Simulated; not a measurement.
# The stack of 1T-NbO2 under Ti2CO2 MXene, shifted by a third of the diagonal between two gates, part 4 of 4

Wanted: Fermi level and gate voltage of the stack of 1T-NbO2 under Ti2CO2 MXene, shifted by a third of the diagonal as it is charged.

Plane-wave DFT, LDA, built-in PAW (the session's first sound run).

So far. Step 10 (Gated layer, added electrons 6×10¹³ per cm²): Against the uncharged case this takes +2.46 V.

## Step 14: The same run with other settings

An input spoilt on purpose, to show how the run answers: it repeats the earlier run at -1 × 10¹³ added electrons per cm² with scf.n_extra_bands to 0 and scf.occupations from method: fermi_dirac, width: 0.05 to method: fermi_dirac, width: 0.3, and scf.max_iter set to 60.

input.yaml reads:

```yaml
crystal:
  lattice:
    - [2.988376548, 0.0, 0.0]
    - [-1.494188274, 2.5880100066, 0.0]
    - [0.0, 0.0, 48.9814158254]
  atoms:
    - { symbol: O, position: [0.6666666667, 0.3333333333, 0.4072973323] }
    - { symbol: Nb, position: [0.0, 0.0, 0.4296946789] }
    - { symbol: O, position: [0.3333333333, 0.6666666667, 0.4520739483] }
    - { symbol: O, position: [0.6666666667, 0.3333333333, 0.5040357725] }
    - { symbol: Ti, position: [0.0, 0.0, 0.5221523435] }
    - { symbol: C, position: [0.3333333333, 0.6666666667, 0.5483848182] }
    - { symbol: Ti, position: [0.6666666667, 0.3333333333, 0.5746501883] }
    - { symbol: O, position: [0.0, 0.0, 0.5927026677] }
  periodic: [true, true, false]
  symmetry: { detect: true }
total_charge: 0.007734
kpoints:
  mp_grid: { grid: [42, 42, 1] }
hamiltonian:
  xc: lda
scf:
  occupations: { method: fermi_dirac, width: 0.3 }
  convergence: { dr2_threshold: 1.0e-10 }
  n_extra_bands: 0
  max_iter: 60
output:
  forces: true
  eigenvalues: true
  write_potential: true
  write_density: true
  volumetric_format: npy
external_charges:
  - { charge: 0, barrier: 10, axis: 3, height: 32.531, sigma: 0.25 }
  - { charge: -0.003867, axis: 3, height: 34.031, sigma: 0.5 }
  - { charge: 0, barrier: 10, axis: 3, height: 16.45, sigma: 0.25 }
  - { charge: -0.003867, axis: 3, height: 14.95, sigma: 0.5 }
```

Launch:

```bash
$ dft run input.yaml --threads 4 --pin off --max-ram 12288MiB --backend cpu --events-out ev --progress --plain --runs-dir out
```

Numbers of over 12 decimals in the logs are rounded to 6 here.

Output:

```text
Error: inconsistent input (scf.n_extra_bands, scf.occupations.method): n_bands = 33 leaves no empty band above the 33 bands per channel that the deck's 64.992266 electrons occupy, and the occupations search for the Fermi level (a smearing at a finite width, or tetrahedra): a level found among occupied bands alone can fill a metal as an insulator; raise scf.n_extra_bands until at least 34 bands are solved (omitted, it auto-derives to 47) (see scf.n_extra_bands in the input reference)
```

Elapsed: 0.1 s, on 4 threads of Arm Neoverse V2, shared host; peak memory 0.097 GiB.

The input was rejected at the start.

The program's message: “Error: inconsistent input (scf.n_extra_bands, scf.occupations.method): n_bands = 33 leaves no empty band above the 33 bands per channel that the deck's 64.992266 electrons occupy, and the occupations …”

The fault put into the input: too few bands.

## Step 15: The same run with other settings: hamiltonian.xc = "r2scan"

This step: plane-wave DFT, LDA, built-in PAW, but for the change named below.

Another changed input: it repeats the earlier run at -1 × 10¹³ added electrons per cm² with hamiltonian.xc from lda to r2scan.

input.yaml: that of step 14 with these lines changed.

```diff
@@ -20,8 +20,6 @@
 hamiltonian:
-  xc: lda
+  xc: r2scan
 scf:
-  occupations: { method: fermi_dirac, width: 0.3 }
+  occupations: { method: fermi_dirac, width: 0.05 }
   convergence: { dr2_threshold: 1.0e-10 }
-  n_extra_bands: 0
-  max_iter: 60
 output:
```

Output:

```text
[...]
Crystal: 8 atoms, lattice volume = 378.820 Å³
Basis set: ecut = 500 eV, 9803 PW (Γ), exchange–correlation on 96×96×1440 points (64 copies of the dense FFT grid, shifted against one another)
Bands: 41, of which v1, the nominal top of the filled ones, is band 32 counted from 1 (31 counted from 0)
Symmetry: 6 space group operations
[...]
k-points: 169 of 1764 (time reversal used)
[...]
SCF iter   1: F=—  HF=-12106.277146 eV  |F-HF|=—  |Δ(HF+E_count)|=         —  Δρ=1.07e-2  dr2=1.20e0  dr2_τ=5.62e-1  ethr=1.77e-3  ⟨swp⟩=12.6  Hψ=51678  notcnv=0  defer=27
[...]
SCF iter  20: F=-12106.363175 eV  HF=-12106.363175 eV  |F-HF|=2.82e-9  |Δ(HF+E_count)|=  3.69e-10  Δρ=6.89e-8  dr2=1.85e-11  dr2_τ=1.18e-12  ethr=1.00e-12  ⟨swp⟩=24.8  Hψ=58386  notcnv=0
SCF 1 converged in 20 iterations: F = -12106.363175 eV  dr2 = 1.85e-11
[...]
SCF converged after 20 iterations
Free energy (F): -12106.363175 eV
[...]
Internal energy: -12106.338983 eV  (E = F + TS)
E sigma→0 (E₀):  -12106.351079 eV
Entropy (-TS):   -0.024192 eV (-3.024 meV/atom)
Fermi energy:    -5.876235 eV
[...]
--- Forces (eV/Å), atoms and charges each counted from 1 ---
  atom   1  O      0.00000000     0.00000000    -0.39729549
  atom   2  Nb    -0.00000000     0.00000000    -0.02580724
  atom   3  O     -0.00000000    -0.00000000     0.32940952
  atom   4  O      0.00000000     0.00000000    -0.43120587
  atom   5  Ti     0.00000000     0.00000000    -0.04215654
  atom   6  C     -0.00000000    -0.00000000    -0.01441420
  atom   7  Ti    -0.00000000    -0.00000000     0.11254671
  atom   8  O      0.00000000    -0.00000000     0.46882294
  external charge   1     0.00000000     0.00000000     0.00050510
  external charge   2     0.00000000     0.00000000    -0.00017497
  external charge   3     0.00000000     0.00000000    -0.00038745
  external charge   4     0.00000000     0.00000000     0.00017497
  max |Σ_I F_I| component, the external charges' with the atoms': 1.75e-5 eV/Å
--- Band table (eV; the first three rows and the last of 169) ---
  k-point 0: bands = [... 28 lower, -10.0269, -7.3661, -6.2144, -6.2144, -5.9210, -5.9210, -5.3284, -5.3284, ... 5 higher]
  k-point 1: bands = [... 28 lower, -10.0394, -7.3544, -6.3056, -6.2736, -5.9196, -5.9032, -5.2774, -5.2671, ... 5 higher]
  k-point 2: bands = [... 28 lower, -10.0755, -7.3229, -6.5293, -6.4160, -5.9163, -5.8510, -5.1805, -5.1194, ... 5 higher]
  k-point 168: bands = [... 28 lower, -10.4956, -9.5796, -9.2841, -9.2580, -5.1245, -4.7705, -4.4170, -4.4149, ... 5 higher]
```

The job ended after 3.9 min (4 threads; peak memory 3 GiB).

This step gave:

```yaml
energy_at_zero_smearing: -12106.3511 eV
potential_beyond_the_upper_barrier_and_gate_less_the_barrier_from_the_fermi_level: 5.955 eV
```

Force by atom:

| atom | x (eV/Å) | y (eV/Å) | z (eV/Å) | size |
| --- | --- | --- | --- | --- |
| O1 | 0.000 | 0.000 | -0.397 | 0.397 |
| Nb2 | 0.000 | 0.000 | -0.026 | 0.026 |
| O3 | 0.000 | 0.000 | 0.329 | 0.329 |
| O4 | 0.000 | 0.000 | -0.431 | 0.431 |
| Ti5 | 0.000 | 0.000 | -0.042 | 0.042 |
| C6 | 0.000 | 0.000 | -0.014 | 0.014 |
| Ti7 | 0.000 | 0.000 | 0.113 | 0.113 |
| O8 | 0.000 | 0.000 | 0.469 | 0.469 |

| quantity | this run | earlier run | difference |
| --- | --- | --- | --- |
| potential beyond the upper barrier and gate, less the barrier, from the Fermi level (eV) | 5.955 | 6.294 | -0.34 |

It moves by -0.339 eV.

## Step 16: Summary of results

```
gap with uncharged gates                    : none
gate voltage at 11×10¹³ holes per cm²       : -4.67 V
gate voltage at 6×10¹³ electrons per cm²    : +2.46 V
total capacitance near 9×10¹³ holes per cm² : 3.81 µF/cm²
```

In words: Putting 11×10¹³ holes per cm² on the layer takes -4.67 V on the gates; how far the Fermi level moves against the bands is taken for single layers without spin and with an even electron count alone. Plates 5 Å apart on both sides would give 3.54 µF/cm² in vacuum; the computed total runs from 3.7 to 3.94 µF/cm². A value over that of the plates means that the screening charge has its centre outside the outer atoms; a low density of states works the other way. Few carriers sample few k-points, so the slopes at the lowest densities depend on the mesh and on the temperature. The gates are charged sheets behind model barriers, not atoms. The first relaxation ran with spin and lost its moment, and the later runs have none; other magnetic states were not tried. Spin-orbit coupling is left out. The MXene's terminations sit over the metal atoms of its far layer; the site over carbon or nitrogen, which some compounds prefer, was not run.

[Logs are printed without paths, hosts, clocks, repeated set-up lines and the standing remarks that a program may print on its own settings, such as how far it seeks lower states.]

[Hosts, paths, dates, database ids (printed as entryN), source tags and the programs' standing remarks are cut or masked in the printed files.]

[Maps of the electrostatic potential energy from the program leave out the sawtooth potential of an applied field or a dipole correction, so their vacuum need not be flat; planar profiles and work functions include it.]
